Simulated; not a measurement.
# Antimonene bilayer (AB) in a perpendicular field

What dipole does a perpendicular field induce in the antimonene bilayer (AB), and does the gap follow? A positive field points along +c.

Main program and level: unnamed code; plane-wave DFT, PBE-D3(BJ), built-in PAW (set soft_1); PAW set soft_1, in the first sound run; inputs show where later runs differ.

### Step 1. Starting point

The cell holds 4 atoms: 4 Sb. Its edges and angles: a = 4.120 Å, b = 4.120 Å, c = 43.600 Å, α = 90.0°, β = 90.0°, γ = 120.0°. Regions: layer 1: antimonene, 2 atoms (2 Sb); layer 2: antimonene, 2 atoms (2 Sb). Vacuum lies along c.

### Step 2. Relaxing the slab

The starting cell is a guess, so the in-plane lattice and the atoms are relaxed first, with the slab cut off from its images along the normal.

The input, input.yaml:

```yaml
crystal:
  lattice:
    - [4.12, 0.0, 0.0]
    - [-2.06, 3.5680246636, 0.0]
    - [0.0, 0.0, 43.5999999986]
  atoms:
    - { symbol: Sb, position: [0.6666666667, 0.3333333333, 0.4277522936] }
    - { symbol: Sb, position: [0.3333333333, 0.6666666667, 0.4655963303] }
    - { symbol: Sb, position: [0.0, 0.0, 0.5344036697] }
    - { symbol: Sb, position: [0.6666666667, 0.3333333333, 0.5722477064] }
  periodic: [true, true, false]
kpoints:
  mp_grid: { grid: [12, 12, 1] }
hamiltonian:
  xc: pbe
  dispersion: d3bj
  pseudopotentials: { kind: paw, paw: { folder: soft_1 } }
scf:
  occupations: { method: fermi_dirac, width: 0.05 }
  convergence: { dr2_threshold: 1.0e-09 }
relax:
  f_tol: 0.004
  max_steps: 90
  cell: {}
output:
  write_potential: true
  write_density: true
  volumetric_format: npy
```

Run with:

```console
> dft run input.yaml --threads 4 --pin off --max-ram 6144MiB --backend cpu --events-out ev --progress --plain --runs-dir out
```

Numbers of over 12 decimals in the logs are rounded to 6 here.

What it wrote:

```text
Warning: relax.cell: scf.convergence.dr2_threshold = 1e-9 eV is looser than the 1.50551394521e-10 eV advised for a relaxation that steers and ends on the stress (1e-10 eV for each atom of the cell: 4, times the square of relax.cell.stress_2d_tol = 0.05 N/m over 16.3 Å (the atoms' height at the walk's start and 5 Å past either face), 3.067e-2 GPa, over a crystal's default 0.05). What an SCF threshold leaves in a stress goes as its square root, and in the free energy as the threshold itself, and one threshold admits the most on a small cell: [figures from the program's tests cut] Set scf.convergence.dr2_threshold to 1.50551394521e-10 eV or tighter. [rest of the remark cut]
Engine: dft, aarch64-unknown-linux-gnu
Pseudopotentials: kind: paw
Pseudopotential: Sb, paw, valence charge 15, recommended cutoff 420 eV (normal), soft_1/Sb.paw
Functional definition: PBE
  parameter kappa = 0.804
  parameter beta = 0.066725
  exchange = pbe_x(kappa = kappa, mu = beta*pi^2/3)
  correlation = pbe_c(beta = beta)
Crystal: 4 atoms, lattice volume = 640.931 Å³
Basis set: ecut = 420 eV, 12397 PW (Γ), exchange–correlation on 60×60×600 points (8 copies of the dense FFT grid, shifted against one another)
Bands: 36, of which v1, the nominal top of the filled ones, is band 30 counted from 1 (29 counted from 0)
Symmetry: 12 space group operations
Space group: P-3m1 (ITA 164), of the structure as read, at distance tolerance 8.6e-5 Å
k-points: 19 of 144
Non-local potential: Sb, projectors of the file, l = 0: 2, l = 1: 2, l = 2: 2, l = 3: 1
PAW form: soft (Blöchl's): semilocal exchange-correlation on the pseudo side does not see the compensation charge
PAW one-centre angular grid: Sb, 590 points (default); XC on 64 Gauss nodes
Initial density: superposition of atomic densities (neutral atoms: chi_scale 0, normalization atom)
Initial wavefunctions: pseudopotential atomic-orbital guess
Functional: x = pbe(κ = 0.804, μ = 0.219515), c = pbe(β = 0.066725)
iter 1 solved again at ethr=7.00e-4 eV; its pass at ethr=3.10e-3 eV (dr2=4.20e-1 eV) is discarded
SCF iter   1: F=—  HF=-25939.303011 eV  |F-HF|=—  |Δ(HF+E_count)|=         —  Δρ=8.06e-3  dr2=4.24e-1  ethr=7.00e-4  ⟨swp⟩=2.0  Hψ=5391  notcnv=0
preconditioner: auto → Resta (q_TF=auto, 1.838 Å⁻¹)  ε∞=1.8  [insulator: Δε(μ)=0.408 eV  Ē_g=7.367 eV  σ=0.050 eV  W_gap=0.97  n_scr=66 (ndim 8)  ℏωp=6.6 eV  f_vac=0.753  D(μ)=0.07/eV (n_scr^D=0)  ε∞_Penn≈1.8  vacuum switching on, ρ_ref=3.9e-3 e/Å³]
SCF iter   2: F=—  HF=-25939.272714 eV  |F-HF|=—  |Δ(HF+E_count)|=   3.03e-2  Δρ=4.42e-3  dr2=1.46e-1  ethr=7.00e-4  ⟨swp⟩=3.0  Hψ=961  notcnv=0
SCF iter   3: F=—  HF=-25939.339584 eV  |F-HF|=—  |Δ(HF+E_count)|=   6.69e-2  Δρ=3.09e-3  dr2=6.91e-1  ethr=2.44e-4  ⟨swp⟩=5.2  Hψ=1742  notcnv=0  recentre
SCF iter   4: F=—  HF=-25939.264958 eV  |F-HF|=—  |Δ(HF+E_count)|=   7.46e-2  Δρ=5.09e-4  dr2=1.23e-3  ethr=2.44e-4  ⟨swp⟩=4.0  Hψ=1073  notcnv=0
SCF iter   5: F=—  HF=-25939.265425 eV  |F-HF|=—  |Δ(HF+E_count)|=   4.67e-4  Δρ=8.15e-5  dr2=5.57e-5  ethr=2.04e-6  ⟨swp⟩=3.9  Hψ=1747  notcnv=0
SCF iter   6: F=—  HF=-25939.265439 eV  |F-HF|=—  |Δ(HF+E_count)|=   1.36e-5  Δρ=1.97e-5  dr2=2.70e-6  ethr=9.29e-8  ⟨swp⟩=3.1  Hψ=1483  notcnv=0
SCF iter   7: F=—  HF=-25939.265421 eV  |F-HF|=—  |Δ(HF+E_count)|=   1.73e-5  Δρ=7.27e-6  dr2=2.99e-7  ethr=4.50e-9  ⟨swp⟩=3.7  Hψ=1378  notcnv=0
SCF iter   8: F=—  HF=-25939.265422 eV  |F-HF|=—  |Δ(HF+E_count)|=   7.93e-7  Δρ=1.17e-6  dr2=7.64e-9  ethr=4.98e-10  ⟨swp⟩=3.5  Hψ=1357  notcnv=0
SCF iter   9: F=-25939.265422 eV  HF=-25939.265422 eV  |F-HF|=2.69e-10  |Δ(HF+E_count)|=   8.37e-9  Δρ=2.53e-7  dr2=6.65e-10  ethr=1.67e-12  ⟨swp⟩=12.2  Hψ=5373  notcnv=0
SCF 1 converged in 9 iterations: F = -25939.265422 eV  dr2 = 6.65e-10
  greatest PAW one-centre occupation: 0.996 electrons in one spin orbital (limit 2), on the Sb atom at site 2 (counted from 0), in its partial waves of l = 2
relax step   1: F+E_penalty+E_count = -25939.26542218 eV  Δ(F+E_penalty+E_count) = +0.000e0 eV  max|allowed force component| = 2.554e-1 eV/Å  Δτ_max = 0.0000 Å  P = -0.426 N/m  Ω = 640.931 Å³  fix = [c, alpha, beta]  reactions: c -0.000 N/m  (9 SCF iters, accepted)
Crystal: 4 atoms, lattice volume = 641.024 Å³
Initial density: handed on by an earlier stage of this run
Initial wavefunctions: those handed on with the density
iter 1 solved again at ethr=8.27e-5 eV; its pass at ethr=3.10e-3 eV (dr2=4.96e-2 eV) is discarded
SCF iter   1: F=—  HF=-25939.318768 eV  |F-HF|=—  |Δ(HF+E_count)|=         —  Δρ=3.41e-3  dr2=5.06e-2  ethr=8.27e-5  ⟨swp⟩=2.9  Hψ=4369  notcnv=0
preconditioner: auto → LDOS  [insulator: Δε(μ)=0.221 eV  Ē_g=7.514 eV  σ=0.050 eV  W_gap=0.80  n_scr=66 (ndim 8)  ℏωp=6.6 eV  f_vac=0.768  D(μ)=0.39/eV (n_scr^D=4)  ε∞_Penn≈1.8  β→1.0]
SCF iter   2: F=—  HF=-25939.331147 eV  |F-HF|=—  |Δ(HF+E_count)|=   1.24e-2  Δρ=1.09e-3  dr2=8.57e-2  ethr=8.27e-5  ⟨swp⟩=4.4  Hψ=1674  notcnv=0
SCF iter   3: F=—  HF=-25939.326737 eV  |F-HF|=—  |Δ(HF+E_count)|=   4.41e-3  Δρ=1.03e-3  dr2=6.11e-2  ethr=8.27e-5  ⟨swp⟩=4.5  Hψ=1445  notcnv=0
SCF iter   4: F=—  HF=-25939.320911 eV  |F-HF|=—  |Δ(HF+E_count)|=   5.83e-3  Δρ=3.69e-4  dr2=7.95e-3  ethr=8.27e-5  ⟨swp⟩=2.0  Hψ=855  notcnv=0
SCF iter   5: F=—  HF=-25939.319795 eV  |F-HF|=—  |Δ(HF+E_count)|=   1.12e-3  Δρ=1.09e-4  dr2=7.30e-4  ethr=1.33e-5  ⟨swp⟩=2.3  Hψ=878  notcnv=0
SCF iter   6: F=—  HF=-25939.319704 eV  |F-HF|=—  |Δ(HF+E_count)|=   9.05e-5  Δρ=1.93e-5  dr2=1.94e-5  ethr=1.22e-6  ⟨swp⟩=2.5  Hψ=972  notcnv=0
SCF iter   7: F=—  HF=-25939.319700 eV  |F-HF|=—  |Δ(HF+E_count)|=   4.19e-6  Δρ=3.63e-6  dr2=1.42e-7  ethr=3.24e-8  ⟨swp⟩=3.1  Hψ=1243  notcnv=0
SCF iter   8: F=—  HF=-25939.319676 eV  |F-HF|=—  |Δ(HF+E_count)|=   2.42e-5  Δρ=2.01e-6  dr2=5.82e-8  ethr=2.37e-10  ⟨swp⟩=3.4  Hψ=1675  notcnv=0
SCF iter   9: F=—  HF=-25939.319676 eV  |F-HF|=—  |Δ(HF+E_count)|=   2.42e-9  Δρ=3.62e-7  dr2=1.06e-9  ethr=9.71e-11  ⟨swp⟩=3.1  Hψ=1391  notcnv=0
SCF iter  10: F=-25939.319676 eV  HF=-25939.319676 eV  |F-HF|=5.38e-10  |Δ(HF+E_count)|=  9.09e-10  Δρ=6.41e-8  dr2=5.32e-11  ethr=1.67e-12  ⟨swp⟩=12.3  Hψ=5212  notcnv=0
SCF 2 converged in 10 iterations: F = -25939.319676 eV  dr2 = 5.32e-11
relax step   2: F+E_penalty+E_count = -25939.31967596 eV  Δ(F+E_penalty+E_count) = -5.425e-2 eV  max|allowed force component| = 3.366e-1 eV/Å  Δτ_max = 0.1921 Å  P = +0.901 N/m  Ω = 641.024 Å³  energy of the carried Pulay correction = -1.889e-6 eV  fix = [c, alpha, beta]  reactions: c +0.000 N/m  (10 SCF iters, accepted)
Crystal: 4 atoms, lattice volume = 644.431 Å³
[...]
SCF iter   7: F=—  HF=-25939.363777 eV  |F-HF|=—  |Δ(HF+E_count)|=   1.59e-5  Δρ=2.23e-6  dr2=3.91e-8  ethr=4.22e-9  ⟨swp⟩=3.1  Hψ=1411  notcnv=0
SCF iter   8: F=—  HF=-25939.363777 eV  |F-HF|=—  |Δ(HF+E_count)|=   7.79e-8  Δρ=7.48e-7  dr2=9.60e-9  ethr=6.51e-11  ⟨swp⟩=3.6  Hψ=1556  notcnv=0
SCF iter   9: F=—  HF=-25939.363777 eV  |F-HF|=—  |Δ(HF+E_count)|=  8.29e-10  Δρ=2.36e-7  dr2=1.03e-9  ethr=1.67e-12  ⟨swp⟩=10.6  Hψ=5887  notcnv=0
SCF iter  10: F=-25939.363777 eV  HF=-25939.363777 eV  |F-HF|=2.33e-10  |Δ(HF+E_count)|=  3.64e-10  Δρ=6.99e-8  dr2=1.19e-10  ethr=1.67e-12  ⟨swp⟩=10.1  Hψ=4246  notcnv=0
SCF 3 converged in 10 iterations: F = -25939.363777 eV  dr2 = 1.19e-10
relax step   3: F+E_penalty+E_count = -25939.36377702 eV  Δ(F+E_penalty+E_count) = -4.410e-2 eV  max|allowed force component| = 1.864e-1 eV/Å  Δτ_max = 0.1971 Å  P = +1.510 N/m  Ω = 644.431 Å³  energy of the carried Pulay correction = -7.149e-5 eV  fix = [c, alpha, beta]  reactions: c +0.000 N/m  (10 SCF iters, accepted)
[...]
relax step   4: F+E_penalty+E_count = -25939.37649208 eV  Δ(F+E_penalty+E_count) = -1.272e-2 eV  max|allowed force component| = 9.613e-3 eV/Å  Δτ_max = 0.0106 Å  P = +0.767 N/m  Ω = 650.713 Å³  energy of the carried Pulay correction = -1.988e-4 eV  fix = [c, alpha, beta]  reactions: c +0.000 N/m  (7 SCF iters, accepted)
[...]
relax step   5: F+E_penalty+E_count = -25939.38206962 eV  Δ(F+E_penalty+E_count) = -5.578e-3 eV  max|allowed force component| = 8.646e-2 eV/Å  Δτ_max = 0.0431 Å  P = +0.166 N/m  Ω = 663.881 Å³  energy of the carried Pulay correction = -4.617e-4 eV  fix = [c, alpha, beta]  reactions: c +0.000 N/m  (8 SCF iters, accepted)
[...]
relax step   6: F+E_penalty+E_count = -25939.38308251 eV  Δ(F+E_penalty+E_count) = -1.013e-3 eV  max|allowed force component| = 4.894e-3 eV/Å  Δτ_max = 0.0124 Å  P = -0.013 N/m  Ω = 664.003 Å³  energy of the carried Pulay correction = -4.641e-4 eV  fix = [c, alpha, beta]  reactions: c -0.000 N/m  (8 SCF iters, accepted)
[...]
relax step   7: F+E_penalty+E_count = -25939.38308859 eV  Δ(F+E_penalty+E_count) = -6.080e-6 eV  max|allowed force component| = 3.624e-3 eV/Å  Δτ_max = 0.0028 Å  P = -0.005 N/m  Ω = 663.758 Å³  energy of the carried Pulay correction = -4.593e-4 eV  fix = [c, alpha, beta]  reactions: c -0.000 N/m  (6 SCF iters, accepted)
Initial wavefunctions: pseudopotential atomic-orbital guess (no wavefunctions were taken with the density)
iter 1 solved again at ethr=1.06e-6 eV; its pass at ethr=3.10e-3 eV (dr2=6.33e-4 eV) is discarded
SCF iter   1: F=—  HF=-25939.383676 eV  |F-HF|=—  |Δ(HF+E_count)|=         —  Δρ=1.89e-5  dr2=7.25e-7  ethr=1.06e-6  ⟨swp⟩=5.0  Hψ=6736  notcnv=0
eigensolver tolerance schedule: the retry pair's looser diagonalisation over-reported the residual by 872.37 of it (diagonalisation noise at 0.42 of the residual, at the tolerance the schedule requests for it); recorded, not acted on — ethr = c·dr2/N_el stays at c = 1.0e-1
SCF iter   2: F=—  HF=-25939.383559 eV  |F-HF|=—  |Δ(HF+E_count)|=   1.16e-4  Δρ=8.67e-6  dr2=4.22e-7  ethr=1.21e-9  ⟨swp⟩=4.2  Hψ=1991  notcnv=0
SCF iter   3: F=—  HF=-25939.383558 eV  |F-HF|=—  |Δ(HF+E_count)|=   1.28e-6  Δρ=1.66e-6  dr2=2.29e-8  ethr=7.03e-10  ⟨swp⟩=2.6  Hψ=1293  notcnv=0
SCF iter   4: F=—  HF=-25939.383559 eV  |F-HF|=—  |Δ(HF+E_count)|=   9.40e-7  Δρ=4.78e-7  dr2=9.11e-9  ethr=3.81e-11  ⟨swp⟩=3.1  Hψ=1457  notcnv=0
SCF iter   5: F=—  HF=-25939.383559 eV  |F-HF|=—  |Δ(HF+E_count)|=   7.17e-8  Δρ=1.71e-7  dr2=1.23e-9  ethr=1.52e-11  ⟨swp⟩=3.5  Hψ=1337  notcnv=0
SCF iter   6: F=-25939.383559 eV  HF=-25939.383559 eV  |F-HF|=1.32e-8  |Δ(HF+E_count)|=   1.26e-8  Δρ=6.13e-8  dr2=4.54e-11  ethr=1.67e-12  ⟨swp⟩=15.2  Hψ=5024  notcnv=0
SCF 8 converged in 6 iterations: F = -25939.383559 eV  dr2 = 4.54e-11
relax step   8: F+E_penalty+E_count = -25939.38355905 eV  Δ(F+E_penalty+E_count) = -4.705e-4 eV  max|allowed force component| = 3.430e-3 eV/Å  Δτ_max = 0.0000 Å  P = -0.004 N/m  Ω = 663.758 Å³  fix = [c, alpha, beta]  reactions: c -0.000 N/m  stress off target by 4.49e-3 N/m on what of the cell is left free  SCF on the basis re-selected at this cell (its energy is not comparable with the rows above)  (6 SCF iters)
basis re-selected at this cell: Δ(F+E_penalty+E_count) = -4.705e-4 eV, ΔP = +0.001 N/m vs the last step (what re-selecting the basis moved, of the pressure what is left beyond the Pulay correction that the steps carried, after the strain that the cell walked since its last selection, with what the two solves' SCF thresholds leave and, on support functions, any second-order correction that the steps lacked; it is no m [...]
WARN: The input density's exchange-correlation potential varies sharply where the density is thin. Do not read a vacuum level from v_tot or v_xc, or from such a field of the output density. On a cell that repeats whose density bears no net charge and no dipole along the vacuum's axis use v_es (v_loc + v_h of the components); under efield.dipole_correction with no amplitude use v_es + v_field, which holds any external [...]
SCF converged after 6 iterations
Free energy (F): -25939.383559 eV
Harris-Foulkes:  -25939.383559 eV  (|F-HF|=1.32e-8)
Internal energy: -25939.378891 eV  (E = F + TS)
E sigma→0 (E₀):  -25939.381225 eV
Entropy (-TS):   -0.004668 eV (-1.167 meV/atom)
Fermi energy:    -3.910484 eV
--- Per-component energies (eV) ---
  E_band       = -1521.664446
  E_kinetic    = 649.510771
  E_local      = -186556.847461  (includes V_loc(G=0)·N_el)
  E_nonlocal   = 1558.857407
  E_hartree    = 92307.903482
  E_xc         = -394.205945
  E_vxc        = -361.285778  (∫ρ·V_xc dr)
  E_paw        = -18174.242433  (= ΣΔE_a)
  E_vpaw       = -1427.708404  (= ΣTr[D̂ρ^β])
  E_aug_tail   = 0.000550  (compensation charges beyond the density's cutoff)
  E_ewald      = 84670.996255
  E_disp       = -1.351517  (pairwise vdW)
  E_smearing   = -0.004668  (= −TS)
  E_closure    = -0.000000  (closes the sum)
  Σ components = -25939.383559   (vs F -25939.383559, Δ=0.00e0)
--- Forces (eV/Å), atoms counted from 1 ---
  atom   1  Sb     0.00000000     0.00000000    -0.00001641
  atom   2  Sb     0.00000000     0.00000000     0.00343024
  atom   3  Sb     0.00000000    -0.00000000    -0.00343024
  atom   4  Sb    -0.00000000    -0.00000000     0.00001641
  max |Σ_I F_I| component: 9.25e-18 eV/Å
--- 2D stress c σ (N/m, compression-positive) ---
       -0.004487      -0.000000       0.000000
        0.000000      -0.004487       0.000000
        0.000000       0.000000       0.000000
  P = ½ c Tr σ = -0.0045 N/m
--- Band table (eV; the first three rows and the last of 19) ---
  k-point 0: bands = [... 26 lower, -5.3818, -5.0771, -5.0771, -4.3094, -3.7544, -2.9061, -2.9061, -2.0198, ... 2 higher]
  k-point 1: bands = [... 26 lower, -5.6190, -5.5541, -5.1420, -3.9929, -3.4544, -2.8596, -2.7584, -2.0454, ... 2 higher]
  k-point 2: bands = [... 26 lower, -6.0568, -5.6343, -5.3971, -4.6198, -3.1902, -2.4915, -2.4807, -1.7954, ... 2 higher]
  k-point 18: bands = [... 26 lower, -7.4262, -6.6508, -6.6508, -6.0736, -2.9165, -2.9165, -2.2247, -0.4467, ... 2 higher]
  the weakly bound empty levels are not read free of the cell's end (no_gap_told)
--- Relaxed structure (7 steps of the walk, 7 accepted, 1 SCFs on fresh bases) ---
  F+E_penalty+E_count = -25939.38355905 eV   max|allowed force component| = 3.430e-3 eV/Å   (the final SCF, on the basis selected at the relaxed cell)
  cell:  # Å, volume = 663.7585 Å³
    - [4.192726, 0.0, 0.0]
    - [-2.096363, 3.631007, 0.0]
    - [0.0, 0.0, 43.5999999986]
  atoms:
    - { symbol: Sb, position: [0.666667, 0.333333, 0.437079] }
    - { symbol: Sb, position: [0.333333, 0.666667, 0.473409] }
    - { symbol: Sb, position: [2.3129646340972137e-18, 1.3877787809430044e-17, 0.526591] }
    - { symbol: Sb, position: [0.666667, 0.333333, 0.562921] }
```

It took 63 s on 4 threads of Arm Neoverse V1, shared host; peak memory 1.2 GiB.

Step by step:

```
step  energy less that of the first step (eV)  largest force component (eV/Å)  volume (Å³)
   1                                   0.0000                          0.2554       640.93
   2                                  -0.0543                          0.3366       641.02
   3                                  -0.0984                          0.1864       644.43
   4                                  -0.1111                          0.0096       650.71
   5                                  -0.1166                          0.0865       663.88
   6                                  -0.1177                          0.0049       664.00
   7                                  -0.1177                          0.0036       663.76
  8*                                  -0.1181                          0.0034       663.76
```

Relaxation steps marked * repeat the geometry before them on a plane-wave basis chosen anew for their cell, so energy and pressure can jump there.

The run keeps the 12 symmetry operations that it works with, so distortions that break them were not tested.

```
cell as run  before  after  change
      a (Å)   4.120  4.193  +1.8 %
      b (Å)   4.120  4.193  +1.8 %
```

The atoms that moved most (Å, along periodic axes as changes of fractional coordinates times the final cell, across vacuum about the mean position):

| atom | dx | dy | dz | length |
| --- | --- | --- | --- | --- |
| Sb1 | 0.000 | 0.000 | 0.407 | 0.407 |
| Sb4 | 0.000 | 0.000 | -0.407 | 0.407 |
| Sb2 | 0.000 | 0.000 | 0.341 | 0.341 |
| Sb3 | 0.000 | 0.000 | -0.341 | 0.341 |

This step gave:

```yaml
energy_at_zero_smearing: -25939.3812 eV
```

The lattice constant a goes from 4.120 to 4.193 Å.

(Part 1 of 4 ends here.)

[Logs are printed without paths, hosts, clocks, repeated set-up lines and the standing remarks that a program may print on its own settings, such as how far it seeks lower states.]

[Hosts, paths, dates, database ids (printed as entryN), source tags and the programs' standing remarks are cut or masked in the printed files.]

[Maps of the electrostatic potential energy from the program leave out the sawtooth potential of an applied field or a dipole correction, so their vacuum need not be flat; planar profiles and work functions include it.]
